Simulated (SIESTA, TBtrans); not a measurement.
**Green-function transport: 6 layers of LiF(001) between Fe(100) leads (relaxed at zero bias, lead layers held)**

Aim: how much does the transmission of 6 layers of LiF(001) between Fe(100) leads (relaxed at zero bias, lead layers held) hang on the level of theory, and what does each level cost? The current runs along the third cell vector; the first and last atoms are layers of the leads.

Program: SIESTA 5.4.2 and TBtrans 5.4.2. Level of theory: PBE, numerical atomic orbitals (DZP), PseudoDojo norm-conserving files converted to PSML; other levels are named step by step, in the first sound run; inputs show where later runs differ. Results are calculated unless marked as measured.

This is a report of a sequence of runs, with most program output left out.

### Step 1. Set-up

The cell holds 28 atoms: 16 Fe, 6 F and 6 Li. Cell: a = 2.830 Å, b = 2.830 Å, c = 35.775 Å, α = 90.0°, β = 90.0°, γ = 90.0°. Regions: left electrode layer, 6 atoms (6 Fe); scattering region, 16 atoms (4 Fe, 6 F and 6 Li); right electrode layer, 6 atoms (6 Fe). The structure's axis is c.

### Step 2. Relaxing the channel

The cell was put together by a script, and a conductance hangs on how the channel binds, so the channel relaxes first, in a cell of fixed length. The input lists the atoms that are held; the electrode layers are among them, since they must match the electrode run.

Contents of RELAX.fdf:

```
SystemLabel RELAX
NumberOfAtoms 28
NumberOfSpecies 3
%block ChemicalSpeciesLabel
  1 26 Fe
  2 9 F
  3 3 Li
%endblock ChemicalSpeciesLabel
LatticeConstant 1.0 Ang
%block LatticeVectors
  2.830000 0.000000 0.000000
  0.000000 2.830000 0.000000
  0.000000 0.000000 35.775000
%endblock LatticeVectors
AtomicCoordinatesFormat Ang
%block AtomicCoordinatesAndAtomicSpecies
  0.000000 0.000000 0.707500 1
  1.415000 1.415000 2.122500 1
  0.000000 0.000000 3.537500 1
  1.415000 1.415000 4.952500 1
  0.000000 0.000000 6.367500 1
  1.415000 1.415000 7.782500 1
  0.000000 0.000000 9.197500 1
  1.415000 1.415000 10.612500 1
  1.415000 1.415000 12.812500 2
  0.000000 0.000000 12.812500 3
  0.000000 0.000000 14.842500 2
  1.415000 1.415000 14.842500 3
  1.415000 1.415000 16.872500 2
  0.000000 0.000000 16.872500 3
  0.000000 0.000000 18.902500 2
  1.415000 1.415000 18.902500 3
  1.415000 1.415000 20.932500 2
  0.000000 0.000000 20.932500 3
  0.000000 0.000000 22.962500 2
  1.415000 1.415000 22.962500 3
  0.000000 0.000000 25.162500 1
  1.415000 1.415000 26.577500 1
  0.000000 0.000000 27.992500 1
  1.415000 1.415000 29.407500 1
  0.000000 0.000000 30.822500 1
  1.415000 1.415000 32.237500 1
  0.000000 0.000000 33.652500 1
  1.415000 1.415000 35.067500 1
%endblock AtomicCoordinatesAndAtomicSpecies
%block DM.InitSpin
  1 2.50
  2 2.50
  3 2.50
  4 2.50
  5 2.50
  6 2.50
  7 2.50
  8 2.50
  21 2.50
  22 2.50
  23 2.50
  24 2.50
  25 2.50
  26 2.50
  27 2.50
  28 2.50
%endblock DM.InitSpin
XC.Functional GGA
XC.Authors PBE
PAO.BasisSize DZP
PAO.EnergyShift 0.01 Ry
PAO.SplitNorm 0.15
Mesh.Cutoff 200 Ry
ElectronicTemperature 1200 K
Spin polarized
MaxSCFIterations 100
SCF.MustConverge false
SCF.DM.Tolerance 0.001
SCF.H.Tolerance 0.01 eV
SCF.Mixer.Method Pulay
SCF.Mixer.Weight 0.1
SCF.Mixer.History 8
WriteMullikenPop 1
PAO.Polarization.NonPerturbative true
%block kgrid.MonkhorstPack
  4 0 0 0.0
  0 4 0 0.0
  0 0 1 0.0
%endblock kgrid.MonkhorstPack
Diag.ParallelOverK true
MD.TypeOfRun Broyden
MD.Steps 14
MD.MaxForceTol 0.1 eV/Ang
MD.MaxDispl 0.15 Ang
Geometry.Must.Converge false
WriteForces true
WriteMDXmol true
%block Geometry.Constraints
  atom [1 -- 6]
  atom [23 -- 28]
%endblock Geometry.Constraints
```

The run is started by

```bash
$ OMP_NUM_THREADS=1 mpirun -n 4 siesta RELAX.fdf > relax.out
```

Wall time 11 min (4 MPI ranks of Arm Neoverse V2, shared host); peak memory 1.2 GiB.

Relaxation path:

| step | energy less that of the first step (eV) |
| --- | --- |
| 1 | 0.0000 |
| 2 | -0.0385 |
| 3 | -0.0654 |
| 4 | -0.0677 |
| 5 | -0.0685 |

The atoms that moved most (Å):

| atom | dx | dy | dz | length |
| --- | --- | --- | --- | --- |
| Fe21 | 0.000 | 0.000 | 0.060 | 0.060 |
| Fe8 | 0.000 | 0.000 | -0.060 | 0.060 |
| F9 | 0.000 | 0.000 | 0.033 | 0.033 |
| F19 | 0.000 | 0.000 | -0.033 | 0.033 |
| Fe22 | 0.000 | 0.000 | -0.022 | 0.022 |
| Fe7 | 0.000 | 0.000 | 0.022 | 0.022 |
| Li10 | 0.000 | 0.000 | -0.017 | 0.017 |
| Li20 | 0.000 | 0.000 | 0.017 | 0.017 |

The relaxed structure:

```xyz
28
Lattice="2.8300 0.0000 0.0000 0.0000 2.8300 0.0000 0.0000 0.0000 35.7750" Properties=species:S:1:pos:R:3 pbc="T T T"
Fe    0.0000    0.0000    0.7075
Fe    1.4150    1.4150    2.1225
Fe    0.0000    0.0000    3.5375
Fe    1.4150    1.4150    4.9525
Fe    0.0000    0.0000    6.3675
Fe    1.4150    1.4150    7.7825
Fe    0.0000    0.0000    9.2197
Fe    1.4150    1.4150   10.5522
F     1.4150    1.4150   12.8453
Li    0.0000    0.0000   12.7955
F     0.0000    0.0000   14.8468
Li    1.4150    1.4150   14.8556
F     1.4150    1.4150   16.8739
Li    0.0000    0.0000   16.8724
F     0.0000    0.0000   18.9012
Li    1.4150    1.4150   18.9025
F     1.4150    1.4150   20.9283
Li    0.0000    0.0000   20.9193
F     0.0000    0.0000   22.9298
Li    1.4150    1.4150   22.9795
Fe    0.0000    0.0000   25.2228
Fe    1.4150    1.4150   26.5550
Fe    0.0000    0.0000   27.9925
Fe    1.4150    1.4150   29.4075
Fe    0.0000    0.0000   30.8225
Fe    1.4150    1.4150   32.2375
Fe    0.0000    0.0000   33.6525
Fe    1.4150    1.4150   35.0675
```

Numbers from this step:

```yaml
free_energy: -59772.1266 eV
fermi_energy: -5.336 eV
orbitals: 418
largest_force_component_on_a_free_atom: 0.04657 eV/Å
geometry_steps: 6
```

Mulliken moment by element, in μB:

| element | atoms | mean | spread (r.m.s.) | least | largest |
| --- | --- | --- | --- | --- | --- |
| Fe | 16 | 2.33 | 0.26 | 2.17 | 2.98 |
| F | 6 | 0.01 | 0.01 | 0.00 | 0.02 |
| Li | 6 | -0.01 | 0.02 | -0.05 | 0.01 |

The atoms farthest from the mean of their element:

| atom | x, y, z (Å) | Mulliken moment (μB) |
| --- | --- | --- |
| Fe21 | 0.00, 0.00, 25.22 | 2.98 |
| Fe8 | 1.42, 1.42, 10.55 | 2.98 |
| Fe24 | 1.42, 1.42, 29.41 | 2.17 |
| Fe5 | 0.00, 0.00, 6.37 | 2.17 |
| Fe3 | 0.00, 0.00, 3.54 | 2.19 |
| Fe26 | 1.42, 1.42, 32.24 | 2.19 |
| Fe25 | 0.00, 0.00, 30.82 | 2.20 |
| Fe4 | 1.42, 1.42, 4.95 | 2.20 |

The path lists 5 of the run's 6 geometries; the energy of the last one is missing from the table. From the first geometry to the last the energy changes by -0.0738 eV.

### Step 3. Bulk run of the lead

This step: PBE, numerical atomic orbitals (DZP), PseudoDojo norm-conserving files converted to PSML; periodic bulk run (SIESTA 5.4.2).

System of this step: principal layer of the lead. The cell holds 6 atoms: 6 Fe. Cell: a = 2.830 Å, b = 2.830 Å, c = 8.490 Å, α = 90.0°, β = 90.0°, γ = 90.0°. The structure's axis is c.

The half-infinite leads enter through self-energies, which come from the Hamiltonian of one bulk principal layer. This run also gives the lead's Fermi level, to which the junction is matched.

Contents of ELEC.fdf:

```
SystemLabel ELEC
NumberOfAtoms 6
NumberOfSpecies 3
%block ChemicalSpeciesLabel
  1 26 Fe
  2 9 F
  3 3 Li
%endblock ChemicalSpeciesLabel
LatticeConstant 1.0 Ang
%block LatticeVectors
  2.830000 0.000000 0.000000
  0.000000 2.830000 0.000000
  0.000000 0.000000 8.490000
%endblock LatticeVectors
AtomicCoordinatesFormat Ang
%block AtomicCoordinatesAndAtomicSpecies
  0.000000 0.000000 0.707500 1
  1.415000 1.415000 2.122500 1
  0.000000 0.000000 3.537500 1
  1.415000 1.415000 4.952500 1
  0.000000 0.000000 6.367500 1
  1.415000 1.415000 7.782500 1
%endblock AtomicCoordinatesAndAtomicSpecies
%block DM.InitSpin
  1 2.50
  2 2.50
  3 2.50
  4 2.50
  5 2.50
  6 2.50
%endblock DM.InitSpin
XC.Functional GGA
XC.Authors PBE
PAO.BasisSize DZP
PAO.EnergyShift 0.01 Ry
PAO.SplitNorm 0.15
Mesh.Cutoff 300 Ry
ElectronicTemperature 300 K
Spin polarized
MaxSCFIterations 200
SCF.MustConverge true
SCF.DM.Tolerance 0.0001
SCF.H.Tolerance 0.001 eV
SCF.Mixer.Method Pulay
SCF.Mixer.Weight 0.05
SCF.Mixer.History 10
WriteMullikenPop 1
PAO.Polarization.NonPerturbative true
%block kgrid.MonkhorstPack
  10 0 0 0.0
  0 10 0 0.0
  0 0 12 0.0
%endblock kgrid.MonkhorstPack
Diag.ParallelOverK true
TS.HS.Save true
TS.DE.Save true
```

The run is started by

```bash
$ OMP_NUM_THREADS=1 mpirun -n 4 siesta ELEC.fdf > periodic.lead.out
```

Wall time 57 s (4 MPI ranks); peak memory 0.77 GiB.

Numbers from this step:

```yaml
free_energy: -20457.9843 eV
fermi_energy: -4.722 eV
orbitals: 114
largest_coupling_past_the_next_principal_layer: 0 eV
```

Mulliken moment by atom:

| atom | Mulliken moment (μB) |
| --- | --- |
| Fe1 | 2.23 |
| Fe2 | 2.23 |
| Fe3 | 2.23 |
| Fe4 | 2.23 |
| Fe5 | 2.23 |
| Fe6 | 2.23 |

SIESTA lists orbital radii in bohr. The longest on the lead's atoms, 6.58 bohr, is 3.48 Å, so two such orbitals overlap up to 6.96 Å; the nearest atoms of layers two apart are 10.11 Å apart. The projectors of the pseudopotentials let the Hamiltonian reach a little farther than the overlap.

The open system couples each principal layer to its neighbours alone. The stored Hamiltonian has no element past the next layer.

### Step 4. The junction at zero bias, case PBE, DZP, periodic

This step: PBE, numerical atomic orbitals (DZP), PseudoDojo norm-conserving files converted to PSML; periodic run of the junction (SIESTA 5.4.2).

System of this step: 6 layers of LiF(001) between Fe(100) leads as built, then relaxed. The cell holds 28 atoms: 16 Fe, 6 F and 6 Li. Cell: a = 2.830 Å, b = 2.830 Å, c = 35.775 Å, α = 90.0°, β = 90.0°, γ = 90.0°. Regions: left electrode layer, 6 atoms (6 Fe); scattering region, 16 atoms (4 Fe, 6 F and 6 Li); right electrode layer, 6 atoms (6 Fe). The structure's axis is c.

The junction runs as a periodic cell, and its Hamiltonian is saved for the transmission.

Contents of DEV.fdf:

```
SystemLabel DEV
NumberOfAtoms 28
NumberOfSpecies 3
%block ChemicalSpeciesLabel
  1 26 Fe
  2 9 F
  3 3 Li
%endblock ChemicalSpeciesLabel
LatticeConstant 1.0 Ang
%block LatticeVectors
  2.830000 0.000000 0.000000
  0.000000 2.830000 0.000000
  0.000000 0.000000 35.775000
%endblock LatticeVectors
AtomicCoordinatesFormat Ang
%block AtomicCoordinatesAndAtomicSpecies
  0.000000 0.000000 0.707500 1
  1.415000 1.415000 2.122500 1
  0.000000 0.000000 3.537500 1
  1.415000 1.415000 4.952500 1
  0.000000 0.000000 6.367500 1
  1.415000 1.415000 7.782500 1
  -0.000000 0.000000 9.219742 1
  1.415000 1.415000 10.552240 1
  1.415000 1.415000 12.845260 2
  0.000000 0.000000 12.795485 3
  -0.000000 -0.000000 14.846785 2
  1.415000 1.415000 14.855602 3
  1.415000 1.415000 16.873851 2
  0.000000 0.000000 16.872423 3
  0.000000 -0.000000 18.901225 2
  1.415000 1.415000 18.902535 3
  1.415000 1.415000 20.928252 2
  0.000000 0.000000 20.919327 3
  0.000000 0.000000 22.929803 2
  1.415000 1.415000 22.979492 3
  0.000000 0.000000 25.222789 1
  1.415000 1.415000 26.555038 1
  0.000000 0.000000 27.992500 1
  1.415000 1.415000 29.407500 1
  0.000000 0.000000 30.822500 1
  1.415000 1.415000 32.237500 1
  0.000000 0.000000 33.652500 1
  1.415000 1.415000 35.067500 1
%endblock AtomicCoordinatesAndAtomicSpecies
%block DM.InitSpin
  1 2.50
  2 2.50
  3 2.50
  4 2.50
  5 2.50
  6 2.50
  7 2.50
  8 2.50
  21 2.50
  22 2.50
  23 2.50
  24 2.50
  25 2.50
  26 2.50
  27 2.50
  28 2.50
%endblock DM.InitSpin
XC.Functional GGA
XC.Authors PBE
PAO.BasisSize DZP
PAO.EnergyShift 0.01 Ry
PAO.SplitNorm 0.15
Mesh.Cutoff 300 Ry
ElectronicTemperature 300 K
Spin polarized
MaxSCFIterations 200
SCF.MustConverge true
SCF.DM.Tolerance 0.0001
SCF.H.Tolerance 0.001 eV
SCF.Mixer.Method Pulay
SCF.Mixer.Weight 0.05
SCF.Mixer.History 10
WriteMullikenPop 1
PAO.Polarization.NonPerturbative true
%block kgrid.MonkhorstPack
  10 0 0 0.0
  0 10 0 0.0
  0 0 2 0.0
%endblock kgrid.MonkhorstPack
%block TS.Elecs
  Left
  Right
%endblock TS.Elecs
%block TS.Elec.Left
  HS ELEC.TSHS
  DM-init bulk
  chemical-potential Left
  semi-inf-direction -A3
  electrode-position 1
  bulk true
  Eta 0.0001 eV
  Out-of-core false
  tbt.Out-of-core false
%endblock TS.Elec.Left
%block TS.Elec.Right
  HS ELEC.TSHS
  DM-init bulk
  chemical-potential Right
  semi-inf-direction +A3
  electrode-position end -1
  bulk true
  Eta 0.0001 eV
  Out-of-core false
  tbt.Out-of-core false
%endblock TS.Elec.Right
%block TS.ChemPots
  Left
  Right
%endblock TS.ChemPots
%block TS.ChemPot.Left
  mu V/2
  contour.eq
    begin
      C-Left
      T-Left
    end
%endblock TS.ChemPot.Left
%block TS.Contour.C-Left
  part circle
  from -110.0 eV + V/2 to -10 kT + V/2
  points 40
  method g-legendre
%endblock TS.Contour.C-Left
%block TS.Contour.T-Left
  part tail
  from prev to inf
  points 10
  method g-fermi
%endblock TS.Contour.T-Left
%block TS.ChemPot.Right
  mu -V/2
  contour.eq
    begin
      C-Right
      T-Right
    end
%endblock TS.ChemPot.Right
%block TS.Contour.C-Right
  part circle
  from -110.0 eV - V/2 to -10 kT - V/2
  points 40
  method g-legendre
%endblock TS.Contour.C-Right
%block TS.Contour.T-Right
  part tail
  from prev to inf
  points 10
  method g-fermi
%endblock TS.Contour.T-Right
TS.Elecs.Neglect.Principal true
TS.Contours.Eq.Pole 2.5 eV
%block TS.Contours.nEq
  neq
%endblock TS.Contours.nEq
%block TS.Contour.nEq.neq
  part line
  from -|V|/2 - 5 kT to |V|/2 + 5 kT
  delta 0.02 eV
  method mid-rule
%endblock TS.Contour.nEq.neq
Diag.ParallelOverK true
SaveElectrostaticPotential true
DM.UseSaveDM true
SolutionMethod diagon
TS.HS.Save true
```

The run is started by

```bash
$ OMP_NUM_THREADS=1 mpirun -n 4 siesta DEV.fdf > periodic.scf0.out
```

It took 13 min on 4 MPI ranks; peak memory 1.3 GiB.

This step gave:

```
free energy  : -59772.3011 eV
Fermi energy : -5.402 eV
orbitals     : 418
```

Mulliken moment by element, in μB:

| element | atoms | mean | spread (r.m.s.) | least | largest |
| --- | --- | --- | --- | --- | --- |
| Fe | 16 | 2.38 | 0.27 | 2.20 | 3.06 |
| F | 6 | 0.01 | 0.01 | 0.00 | 0.02 |
| Li | 6 | -0.01 | 0.02 | -0.05 | 0.01 |

The atoms farthest from the mean of their element:

| atom | x, y, z (Å) | Mulliken moment (μB) |
| --- | --- | --- |
| Fe8 | 1.42, 1.42, 10.55 | 3.06 |
| Fe21 | 0.00, 0.00, 25.22 | 3.06 |
| Fe28 | 1.42, 1.42, 35.07 | 2.20 |
| Fe1 | 0.00, 0.00, 0.71 | 2.20 |
| Fe2 | 1.42, 1.42, 2.12 | 2.22 |
| Fe27 | 0.00, 0.00, 33.65 | 2.22 |
| Fe26 | 1.42, 1.42, 32.24 | 2.23 |
| Fe3 | 0.00, 0.00, 3.54 | 2.23 |

This run is periodic; the leads' self-energies come in only at the next step.

(Part 1 of 3 ends here.)

[Logs are printed without paths, hosts, clocks, repeated set-up lines and the standing remarks that a program may print on its own settings, such as how far it seeks lower states.]

[Hosts, paths, dates, database ids (printed as entryN), source tags and the programs' standing remarks are cut or masked in the printed files.]
